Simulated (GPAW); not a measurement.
# Ballistic transport through benzene-1,3-dithiol between two Cu chains, from relaxation to T(E)

How well does benzene-1,3-dithiol between two Cu chains conduct once its atoms have relaxed, and how much do cheaper levels lose?

Method: GPAW LCAO, PAW setups; relaxation of the junction within the symmetry of its start, lead ends held, in the first sound run; inputs show where later runs differ, in GPAW 26.7.0.

### 1. The structure

The cell holds 24 atoms: 12 Cu, 2 S, 4 H and 6 C. Cell: a = 18.212 Å, b = 9.410 Å, c = 30.678 Å, α = 90.0°, β = 90.0°, γ = 90.0°. Regions: left lead, 6 atoms (6 Cu); channel, 12 atoms (2 S, 4 H and 6 C); right lead, 6 atoms (6 Cu). Vacuum lies along a and b. The structure is stacked along c, and the current runs across the ab planes.

### 2. Relaxation

Transmission follows bond lengths closely, so the atoms between the held lead ends are relaxed first, within whatever symmetry the start has.

File run.py:

```python
import json
from ase import Atoms
from ase.constraints import FixAtoms
from ase.optimize import BFGS
from gpaw import GPAW, FermiDirac

device = Atoms(
    ['Cu', 'Cu', 'Cu', 'Cu', 'Cu', 'Cu', 'S', 'H', 'C', 'C', 'H', 'C', 'C', 'H', 'C', 'C', 'H', 'S', 'Cu', 'Cu', 'Cu', 'Cu', 'Cu', 'Cu'],
    positions=[
        [9.10615, 4.70507, 1.15000],
        [9.10615, 4.70507, 3.45000],
        [9.10615, 4.70507, 5.75000],
        [9.10615, 4.70507, 8.05000],
        [9.10615, 4.70507, 10.35000],
        [9.10615, 4.70507, 12.65000],
        [10.90548, 6.15178, 12.57557],
        [13.73279, 6.15138, 13.19543],
        [11.78019, 6.13864, 14.12582],
        [13.17732, 6.14522, 14.13073],
        [9.99661, 6.16014, 15.33889],
        [11.08340, 6.14274, 15.33889],
        [13.87517, 6.14761, 15.33891],
        [14.96231, 6.15501, 15.33892],
        [13.17731, 6.14525, 16.54708],
        [11.78017, 6.13867, 16.55197],
        [13.73276, 6.15143, 17.48239],
        [10.90544, 6.15183, 18.10221],
        [9.10615, 4.70507, 18.02780],
        [9.10615, 4.70507, 20.32780],
        [9.10615, 4.70507, 22.62780],
        [9.10615, 4.70507, 24.92780],
        [9.10615, 4.70507, 27.22780],
        [9.10615, 4.70507, 29.52780]],
    cell=[[18.21231, 0.0, 0.0], [0.0, 9.41014, 0.0], [0.0, 0.0, 30.6778]],
    pbc=True)

device.set_constraint(FixAtoms([0, 1, 2, 3, 4, 19, 20, 21, 22, 23]))
device.calc = GPAW(mode='lcao', basis='dzp', xc='PBE', h=0.18,
                   kpts={'size': (1, 1, 3), 'gamma': True},
                   symmetry={'tolerance': 1e-3, 'extra_ids': [1, 1, 1, 1, 1, 0, 0, 0, 0, 0, 0, 0, 0, 0, 0, 0, 0, 0, 0, 1, 1, 1, 1, 1]},
                   occupations=FermiDirac(0.1), maxiter=250,
                   mixer=dict(beta=0.1, nmaxold=8, weight=100.0),
                   convergence=dict(density=0.0001), txt='relax.txt')
path = []
opt = BFGS(device, maxstep=0.15)
opt.attach(lambda: path.append((device.get_potential_energy(), device.positions.tolist(), device.get_forces().tolist())))
relaxed = bool(opt.run(fmax=0.05, steps=50))
json.dump(dict(relaxed=relaxed, path=path, positions=device.positions.tolist(), moments=device.get_magnetic_moments().tolist(),
               forces=device.get_forces(apply_constraint=False).tolist()), open('result.json', 'w'))
```

Run with:

```bash
OMP_NUM_THREADS=1 OPENBLAS_NUM_THREADS=1 python run.py
```

The program printed:

```text
Step          Energy          fmax
BFGS:    0      -87.963492        1.318816
BFGS:    1      -88.081040        1.088487
BFGS:    2      -88.235564        0.741774
BFGS:    3      -88.271528        0.411922
BFGS:    4      -88.284414        0.305857
BFGS:    5      -88.300648        0.370312
BFGS:    6      -88.318471        0.564849
BFGS:    7      -88.336978        0.509278
BFGS:    8      -88.350182        0.255172
BFGS:    9      -88.354758        0.178347
BFGS:   10      -88.358520        0.158514
BFGS:   11      -88.363907        0.222178
BFGS:   12      -88.369928        0.313312
BFGS:   13      -88.372380        0.193326
BFGS:   14      -88.374147        0.111001
BFGS:   15      -88.374783        0.091859
BFGS:   16      -88.373278        0.275300
BFGS:   17      -88.376475        0.057848
BFGS:   18      -88.376875        0.052744
BFGS:   19      -88.372751        0.248869
BFGS:   20      -88.377712        0.065193
BFGS:   21      -88.377996        0.056719
BFGS:   22      -88.376508        0.213916
BFGS:   23      -88.378902        0.064568
BFGS:   24      -88.379395        0.048001
```

Run time: 14 min. Hardware: 1 thread of Arm Neoverse V2, shared host; peak memory 2.2 GiB.

Step by step (22 of 25):

| step | energy less that of the first step (eV) | largest force (eV/Å) |
| --- | --- | --- |
| 1 | 0.0000 | 1.3188 |
| 2 | -0.1191 | 1.0885 |
| 3 | -0.2773 | 0.7418 |
| 4 | -0.3162 | 0.4119 |
| 6 | -0.3471 | 0.3703 |
| 7 | -0.3658 | 0.5648 |
| 8 | -0.3850 | 0.5093 |
| 9 | -0.3985 | 0.2552 |
| 10 | -0.4030 | 0.1783 |
| 11 | -0.4067 | 0.1585 |
| 12 | -0.4121 | 0.2222 |
| 14 | -0.4211 | 0.1933 |
| 15 | -0.4231 | 0.1110 |
| 16 | -0.4238 | 0.0919 |
| 17 | -0.4217 | 0.2753 |
| 18 | -0.4253 | 0.0578 |
| 19 | -0.4258 | 0.0527 |
| 20 | -0.4222 | 0.2489 |
| 22 | -0.4269 | 0.0567 |
| 23 | -0.4247 | 0.2139 |
| 24 | -0.4277 | 0.0646 |
| 25 | -0.4283 | 0.0480 |

The atoms that moved most (Å):

| atom | dx | dy | dz | length |
| --- | --- | --- | --- | --- |
| Cu19 | 0.146 | 0.165 | -0.008 | 0.221 |
| Cu6 | 0.146 | 0.165 | 0.008 | 0.221 |
| S7 | -0.030 | 0.104 | -0.022 | 0.111 |
| S18 | -0.030 | 0.104 | 0.022 | 0.111 |
| C12 | -0.051 | -0.083 | 0.000 | 0.097 |
| H11 | -0.071 | -0.057 | 0.000 | 0.091 |
| C9 | -0.055 | -0.065 | -0.022 | 0.088 |
| C16 | -0.055 | -0.065 | 0.022 | 0.088 |

The relaxation lowered the energy of the cell by 0.428 eV (energies extrapolated to zero smearing; the optimiser's log prints free energies). The largest force left on a free atom is 0.048 eV/Å.

### 3. Double-zeta polarised basis

The script solves lead and junction separately, takes H and S in the orbital basis, and joins semi-infinite leads through their self-energies; the dzp basis is the working standard.

This step: GPAW LCAO, PAW setups; Landauer transmission from Green's functions with principal layers (ASE), zero bias (GPAW 26.7.0).

File run.py:

```python
import json
import numpy as np
from ase import Atoms
from ase.transport.calculators import TransportCalculator
from gpaw import GPAW, FermiDirac
from gpaw.lcao.tools import get_lcao_hamiltonian
from scipy.linalg import eigh

# The junction with lead layers at both ends, along the third cell vector
device = Atoms(
    ['Cu', 'Cu', 'Cu', 'Cu', 'Cu', 'Cu', 'S', 'H', 'C', 'C', 'H', 'C', 'C', 'H', 'C', 'C', 'H', 'S', 'Cu', 'Cu', 'Cu', 'Cu', 'Cu', 'Cu'],
    positions=[
        [9.10615, 4.70507, 1.15000],
        [9.10615, 4.70507, 3.45000],
        [9.10615, 4.70507, 5.75000],
        [9.10615, 4.70507, 8.05000],
        [9.10615, 4.70507, 10.35000],
        [9.25229, 4.87055, 12.65765],
        [10.87526, 6.25619, 12.55372],
        [13.69767, 6.10649, 13.15231],
        [11.72496, 6.07315, 14.10427],
        [13.14716, 6.10109, 14.11271],
        [9.92547, 6.10319, 15.33889],
        [11.03279, 6.06004, 15.33889],
        [13.83688, 6.13898, 15.33891],
        [14.94383, 6.17974, 15.33892],
        [13.14715, 6.10112, 16.56510],
        [11.72494, 6.07318, 16.57352],
        [13.69764, 6.10654, 17.52551],
        [10.87522, 6.25624, 18.12406],
        [9.25229, 4.87055, 18.02015],
        [9.10615, 4.70507, 20.32780],
        [9.10615, 4.70507, 22.62780],
        [9.10615, 4.70507, 24.92780],
        [9.10615, 4.70507, 27.22780],
        [9.10615, 4.70507, 29.52780]],
    cell=[[18.21231, 0.0, 0.0], [0.0, 9.41014, 0.0], [0.0, 0.0, 30.6778]],
    pbc=True)

# One principal layer of the lead: the first 3 atoms of the device
lead = Atoms(
    ['Cu', 'Cu', 'Cu'],
    positions=[
        [9.10615, 4.70507, 1.15000],
        [9.10615, 4.70507, 3.45000],
        [9.10615, 4.70507, 5.75000]],
    cell=[[18.21231, 0.0, 0.0], [0.0, 9.41014, 0.0], [0.0, 0.0, 6.9]],
    pbc=True)

settings = dict(mode='lcao', basis='dzp', xc='PBE', h=0.2,
                occupations=FermiDirac(0.1), maxiter=250,
                mixer=dict(beta=0.1, nmaxold=8, weight=100.0),
                convergence=dict(density=0.0001))
energies = np.arange(-2, 2 + 1e-9, 0.025)
eta = 0.0001
n1, n2 = 1, 1
# k and -k transmit alike, so half of the mesh across the current serves
mesh = [(i, j) for i in range(n1) for j in range(n2) if (i, j) <= (-i % n1, -j % n2)]
weights = np.array([1 if (i, j) == (-i % n1, -j % n2) else 2 for i, j in mesh]) / (n1 * n2)

# [... helper functions left out ...]
fermi_lead = ground_state(lead, (1, 1, 16), 'lead.txt')
fermi_device = ground_state(device, (1, 1, 3), 'device.txt')
# [... loop over the mesh left out, but for ...]
        # Shift the lead onto the potential of the device's first layer
        shift = ((H[:, 0, 0] - H0[:, 0, 0]) / S0[0, 0]).real.mean()
# [...]
kT = 8.617333e-5 * 300
bias = [0.1, 0.2, 0.5, 1.0, 1.5, 2.0]
# [... integrals and printing left out ...]
```

The program printed:

```text
basis functions: device 304, principal layer 45
Fermi level: lead -4.0978 eV, device -3.8182 eV; lead shifted by 0.0001 eV
largest coupling past the next layer 4.59e-05 eV, largest misfit of the first layer 0.013 eV
  E-E_F (eV)   T (one spin)  [channel counts left out]
    -2.000    1.2914e-02
    -1.975    3.6943e-03
    -1.950    1.5662e-03
    -1.925    7.3443e-04
    -1.900    2.6184e-04
    -1.875    5.6132e-06
    -1.850    4.0151e-04
    -1.825    3.9038e-03
    -1.800    2.3656e-02
    -1.775    1.3915e-01
    -1.750    6.3437e-01
    -1.725    9.7944e-01
    -1.700    9.8111e-01
    -1.675    8.1456e-01
    -1.650    4.7922e-01
    -1.625    2.4966e-01
[...]
1.825    1.2530e-01
     1.850    1.2355e-01
     1.875    1.2187e-01
     1.900    1.2025e-01
     1.925    1.1870e-01
     1.950    1.1720e-01
     1.975    1.1577e-01
     2.000    1.1440e-01
conductance at 300 K: 0.022565 G0 a cell; thermopower 4.668 uV/K
current from the zero-bias T(E) at 0.1 V: 0.17565 uA
current from the zero-bias T(E) at 0.2 V: 0.35624 uA
current from the zero-bias T(E) at 0.5 V: 1.0146 uA
current from the zero-bias T(E) at 1.0 V: 5.1284 uA
current from the zero-bias T(E) at 1.5 V: 20.377 uA
current from the zero-bias T(E) at 2.0 V: 26.837 uA
```

Wall time 77 s (1 thread); peak memory 1.8 GiB.

This step gave:

```yaml
conductance: 0.02257 G₀
largest_coupling_past_the_next_principal_layer: 4.59e-5 eV
largest_misfit_of_the_first_principal_layer: 0.01260 eV
shift_that_aligns_the_lead: 1.14e-4 eV
basis_functions_of_the_junction: 304
basis_functions_of_a_principal_layer: 45
transmission_at_the_fermi_level_one_spin: 0.02228
```

One spin. The transmission, zone mean by energy, zero at the Fermi level:

| energy (eV) | transmission, zone mean |
| --- | --- |
| -2.000 | 0.0129 |
| -1.800 | 0.0237 |
| -1.700 | 0.981 |
| -1.600 | 0.138 |
| -1.400 | 0.0133 |
| -1.200 | 0.00667 |
| -1.000 | 0.0114 |
| -0.800 | 0.451 |
| -0.625 | 0.900 |
| -0.600 | 0.894 |
| -0.400 | 0.139 |
| -0.200 | 0.0332 |
| 0.000 | 0.0223 |
| 0.200 | 0.0244 |
| 0.400 | 0.0380 |
| 0.600 | 0.0701 |
| 0.800 | 0.120 |
| 1.000 | 0.161 |
| 1.175 | 0.173 |
| 1.200 | 0.173 |
| 1.400 | 0.162 |
| 1.600 | 0.144 |
| 1.800 | 0.127 |
| 2.000 | 0.114 |

Not self-consistent under bias; the bias window is split evenly. Table of current through one cell, from the zero-bias transmission by bias:

| bias (V) | current through one cell, from the zero-bias transmission (μA) |
| --- | --- |
| 0.100 | 0.176 |
| 0.200 | 0.356 |
| 0.500 | 1.01 |
| 1.000 | 5.13 |
| 1.500 | 20.4 |
| 2.000 | 26.8 |

Transmission of the three most open eigenchannels against energy, zero at the Fermi level:

| energy (eV) | channel 1 | channel 2 | channel 3 |
| --- | --- | --- | --- |
| -2.000 | 0.0129 | 0 | 0 |
| -1.900 | 2.6e-4 | 0 | 0 |
| -1.800 | 0.0237 | 0 | 0 |
| -1.700 | 0.981 | 1.8e-6 | 9.9e-7 |
| -1.600 | 0.138 | 5.0e-6 | 3.5e-6 |
| -1.500 | 0.0298 | 1.2e-5 | 2.5e-6 |
| -1.400 | 0.0133 | 2.7e-5 | 7.4e-7 |
| -1.300 | 0.00825 | 5.2e-5 | 1.7e-7 |
| -1.200 | 0.00657 | 8.9e-5 | 1.2e-5 |
| -1.100 | 0.00658 | 1.5e-4 | 6.1e-5 |
| -1.000 | 0.0109 | 4.1e-4 | 1.1e-4 |
| -0.900 | 0.0447 | 8.2e-4 | 1.2e-4 |
| -0.800 | 0.448 | 0.00265 | 1.3e-4 |
| -0.700 | 0.687 | 0.00353 | 1.5e-4 |
| -0.600 | 0.892 | 0.00134 | 1.1e-4 |
| -0.500 | 0.559 | 2.8e-4 | 7.1e-5 |
| -0.400 | 0.139 | 6.4e-4 | 6.2e-5 |
| -0.300 | 0.0571 | 8.2e-4 | 4.5e-5 |
| -0.200 | 0.0331 | 1.2e-4 | 2.5e-6 |
| -0.100 | 0.0249 | 0 | 0 |
| 0.000 | 0.0223 | 0 | 0 |
| 0.100 | 0.0221 | 0 | 0 |
| 0.200 | 0.0244 | 0 | 0 |
| 0.300 | 0.0294 | 0 | 0 |
| 0.400 | 0.0380 | 0 | 0 |
| 0.500 | 0.0514 | 0 | 0 |
| 0.600 | 0.0701 | 0 | 0 |
| 0.700 | 0.0935 | 0 | 0 |
| 0.800 | 0.120 | 0 | 0 |
| 0.900 | 0.143 | 0 | 0 |
| 1.000 | 0.161 | 0 | 0 |
| 1.100 | 0.171 | 0 | 0 |
| 1.200 | 0.173 | 0 | 0 |
| 1.300 | 0.169 | 0 | 0 |
| 1.400 | 0.162 | 0 | 0 |
| 1.500 | 0.153 | 0 | 0 |
| 1.600 | 0.144 | 0 | 0 |
| 1.700 | 0.135 | 0 | 0 |
| 1.800 | 0.127 | 0 | 0 |
| 1.900 | 0.120 | 0 | 0 |
| 2.000 | 0.114 | 0 | 0 |

Couplings past the next layer reach 4.6e-5 eV, small enough to drop; the matrix elements of the cell's first layer differ from the bulk lead's by up to 0.013 eV. That layer keeps its own values in the calculation, and only beyond it is the lead taken as perfect. The Fermi levels of lead and junction count from different zeros of potential, one for each periodic cell; with both set to zero, the small remaining shift is what aligns them. By hand: G = 0.02257 × 77.48 μS = 1.75 μS, a resistance of 572 kΩ; at 0.1 V a linear junction would pass 0.175 μA, and the integral over the bias window gives 0.176 μA.

### 4. Single-zeta polarised basis

One radial function a shell plus polarisation makes the matrices smaller; the question is what that costs.

Changes to run.py since step 3:

```diff
@@ -49,3 +49,3 @@
 
-settings = dict(mode='lcao', basis='dzp', xc='PBE', h=0.2,
+settings = dict(mode='lcao', basis='szp(dzp)', xc='PBE', h=0.2,
                 occupations=FermiDirac(0.1), maxiter=250,
```

The program printed:

```text
basis functions: device 196, principal layer 27
Fermi level: lead -4.1466 eV, device -4.0002 eV; lead shifted by 0.0123 eV
largest coupling past the next layer 4.61e-05 eV, largest misfit of the first layer 0.022 eV
  E-E_F (eV)   T (one spin)  [channel counts left out]
    -2.000    1.1262e-04
    -1.975    8.3570e-05
    -1.950    5.8441e-06
    -1.925    2.1931e-04
    -1.900    3.1272e-03
    -1.875    2.5574e-02
    -1.850    1.9639e-01
    -1.825    8.0187e-01
    -1.800    9.7975e-01
    -1.775    8.9262e-01
    -1.750    5.5457e-01
    -1.725    2.6007e-01
    -1.700    1.3503e-01
    -1.675    7.7723e-02
    -1.650    4.9013e-02
    -1.625    3.3274e-02
[...]
1.825    1.0361e-01
     1.850    1.0250e-01
     1.875    1.0146e-01
     1.900    1.0051e-01
     1.925    9.9644e-02
     1.950    9.8885e-02
     1.975    9.8236e-02
     2.000    9.7709e-02
conductance at 300 K: 0.0025531 G0 a cell; thermopower -9.114 uV/K
current from the zero-bias T(E) at 0.1 V: 0.019939 uA
current from the zero-bias T(E) at 0.2 V: 0.040961 uA
current from the zero-bias T(E) at 0.5 V: 0.13535 uA
current from the zero-bias T(E) at 1.0 V: 1.1541 uA
current from the zero-bias T(E) at 1.5 V: 8.4841 uA
current from the zero-bias T(E) at 2.0 V: 12.885 uA
```

Elapsed: 66 s, on 1 thread; peak memory 1.8 GiB.

Numbers from this step:

- conductance: 0.002553 G₀
- largest coupling past the next principal layer: 4.61e-5 eV
- largest misfit of the first principal layer: 0.02238 eV
- shift that aligns the lead: 0.01227 eV
- basis functions of the junction: 196
- basis functions of a principal layer: 27
- transmission at the Fermi level (one spin): 0.002501

One spin. The transmission, zone mean by energy, zero at the Fermi level:

energy (eV), transmission, zone mean and a bar:
```
   -2.000      0.000 
   -1.800      0.980 ##############################
   -1.600      0.024 #
   -1.400      0.005 
   -1.200      0.003 
   -1.000      0.008 
   -0.800      0.401 ############
   -0.750      0.732 ######################
   -0.600      0.230 #######
   -0.475      0.228 #######
   -0.400      0.024 #
   -0.200      0.004 
    0.000      0.003 
    0.200      0.004 
    0.400      0.010 
    0.600      0.024 #
    0.800      0.051 ##
    1.000      0.087 ###
    1.200      0.114 ###
    1.400      0.122 ####
    1.600      0.115 ####
    1.800      0.105 ###
    2.000      0.098 ###
```

Not self-consistent under bias; the bias window is split evenly. Table of current through one cell, from the zero-bias transmission by bias:

| bias (V) | current through one cell, from the zero-bias transmission (μA) |
| --- | --- |
| 0.100 | 0.0199 |
| 0.200 | 0.0410 |
| 0.500 | 0.135 |
| 1.000 | 1.15 |
| 1.500 | 8.48 |
| 2.000 | 12.9 |

Transmission of the three most open eigenchannels against energy, zero at the Fermi level:

| energy (eV) | channel 1 | channel 2 | channel 3 |
| --- | --- | --- | --- |
| -2.000 | 1.1e-4 | 0 | 0 |
| -1.800 | 0.980 | 0 | 0 |
| -1.600 | 0.0239 | 4.9e-7 | 2.1e-7 |
| -1.400 | 0.00508 | 4.0e-6 | 2.7e-7 |
| -1.200 | 0.00310 | 2.0e-5 | 9.1e-7 |
| -1.000 | 0.00770 | 4.6e-5 | 2.3e-5 |
| -0.800 | 0.401 | 1.9e-4 | 4.9e-5 |
| -0.600 | 0.228 | 0.00125 | 7.7e-5 |
| -0.400 | 0.0234 | 4.8e-4 | 1.4e-5 |
| -0.200 | 0.00357 | 1.3e-4 | 8.0e-6 |
| 0.000 | 0.00250 | 0 | 0 |
| 0.200 | 0.00427 | 0 | 0 |
| 0.400 | 0.0101 | 0 | 0 |
| 0.600 | 0.0243 | 0 | 0 |
| 0.800 | 0.0514 | 0 | 0 |
| 1.000 | 0.0867 | 0 | 0 |
| 1.200 | 0.114 | 0 | 0 |
| 1.400 | 0.122 | 0 | 0 |
| 1.600 | 0.115 | 0 | 0 |
| 1.800 | 0.105 | 0 | 0 |
| 2.000 | 0.0977 | 0 | 0 |

The conductance, 0.00255 G₀, lies a factor of 8.8 below that of the dzp run.

### 5. Minimal basis

The minimal basis is the cheapest rung: no second zeta and no polarisation.

Changes to run.py since step 4:

```diff
@@ -49,3 +49,3 @@
 
-settings = dict(mode='lcao', basis='szp(dzp)', xc='PBE', h=0.2,
+settings = dict(mode='lcao', basis='sz(dzp)', xc='PBE', h=0.2,
                 occupations=FermiDirac(0.1), maxiter=250,
```

The program printed:

```text
basis functions: device 108, principal layer 18
Fermi level: lead -3.9534 eV, device -3.8884 eV; lead shifted by 0.0259 eV
largest coupling past the next layer 4.64e-05 eV, largest misfit of the first layer 0.042 eV
  E-E_F (eV)   T (one spin)  [channel counts left out]
    -2.000    4.7030e-01
    -1.975    9.5737e-01
    -1.950    9.8491e-01
[...]
1.975    1.4368e-01
     2.000    1.4443e-01
conductance at 300 K: 0.0018279 G0 a cell; thermopower -26.54 uV/K
current from the zero-bias T(E) at 0.1 V: 0.014265 uA
current from the zero-bias T(E) at 0.2 V: 0.029218 uA
current from the zero-bias T(E) at 0.5 V: 0.094448 uA
current from the zero-bias T(E) at 1.0 V: 0.95899 uA
current from the zero-bias T(E) at 1.5 V: 5.2331 uA
current from the zero-bias T(E) at 2.0 V: 11.546 uA
```

Run time: 51 s. Hardware: 1 thread; peak memory 1.7 GiB.

This step gave:

* conductance: 0.001828 G₀
* largest coupling past the next principal layer: 4.64e-5 eV
* largest misfit of the first principal layer: 0.04170 eV
* shift that aligns the lead: 0.02588 eV
* basis functions of the junction: 108
* basis functions of a principal layer: 18
* transmission at the Fermi level (one spin): 0.001795

The conductance, 0.00183 G₀, lies a factor of 12 below that of the dzp run.

### 6. LDA in the dzp basis: xc = "LDA"

Back in the dzp basis, the functional changes from PBE to LDA, to set the spread between functionals beside that between bases.

Changes to run.py since step 5:

```diff
@@ -49,3 +49,3 @@
 
-settings = dict(mode='lcao', basis='sz(dzp)', xc='PBE', h=0.2,
+settings = dict(mode='lcao', basis='dzp', xc='LDA', h=0.2,
                 occupations=FermiDirac(0.1), maxiter=250,
```

The program printed:

```text
basis functions: device 304, principal layer 45
Fermi level: lead -4.4663 eV, device -4.1492 eV; lead shifted by -0.0040 eV
largest coupling past the next layer 3.59e-05 eV, largest misfit of the first layer 0.014 eV
  E-E_F (eV)   T (one spin)  [channel counts left out]
    -2.000    2.8818e-02
    -1.975    7.1499e-03
    -1.950    2.5401e-03
[...]
1.975    1.1399e-01
     2.000    1.1268e-01
conductance at 300 K: 0.02725 G0 a cell; thermopower 9.182 uV/K
current from the zero-bias T(E) at 0.1 V: 0.2124 uA
current from the zero-bias T(E) at 0.2 V: 0.43259 uA
current from the zero-bias T(E) at 0.5 V: 1.2747 uA
current from the zero-bias T(E) at 1.0 V: 7.5742 uA
current from the zero-bias T(E) at 1.5 V: 21.623 uA
current from the zero-bias T(E) at 2.0 V: 25.965 uA
```

Wall time 59 s (1 thread); peak memory 1.8 GiB.

This step gave:

| Property | Result |
| --- | --- |
| conductance | 0.02725 G₀ |
| largest coupling past the next principal layer | 3.59e-5 eV |
| largest misfit of the first principal layer | 0.01355 eV |
| shift that aligns the lead | -0.003990 eV |
| basis functions of the junction | 304 |
| basis functions of a principal layer | 45 |
| transmission at the Fermi level (one spin) | 0.02681 |

One spin. The transmission, zone mean by energy, zero at the Fermi level:

| energy (eV) | transmission, zone mean |
| --- | --- |
| -2.000 | 0.0288 |
| -1.800 | 0.0392 |
| -1.725 | 0.980 |
| -1.600 | 0.155 |
| -1.400 | 0.0141 |
| -1.200 | 0.00644 |
| -1.000 | 0.00794 |
| -0.800 | 0.178 |
| -0.600 | 0.875 |
| -0.575 | 0.898 |
| -0.500 | 0.872 |
| -0.400 | 0.251 |
| -0.200 | 0.0467 |
| 0.000 | 0.0268 |
| 0.200 | 0.0268 |
| 0.400 | 0.0391 |
| 0.600 | 0.0684 |
| 0.800 | 0.114 |
| 1.000 | 0.153 |
| 1.200 | 0.166 |
| 1.400 | 0.158 |
| 1.600 | 0.141 |
| 1.800 | 0.125 |
| 2.000 | 0.113 |

The conductance, 0.0273 G₀, lies 21 % above that of the dzp run.

(Part 1 of 2 ends here.)

[Logs are printed without paths, hosts, clocks, repeated set-up lines and the standing remarks that a program may print on its own settings, such as how far it seeks lower states.]

[Hosts, paths, dates, database ids (printed as entryN), source tags and the programs' standing remarks are cut or masked in the printed files.]
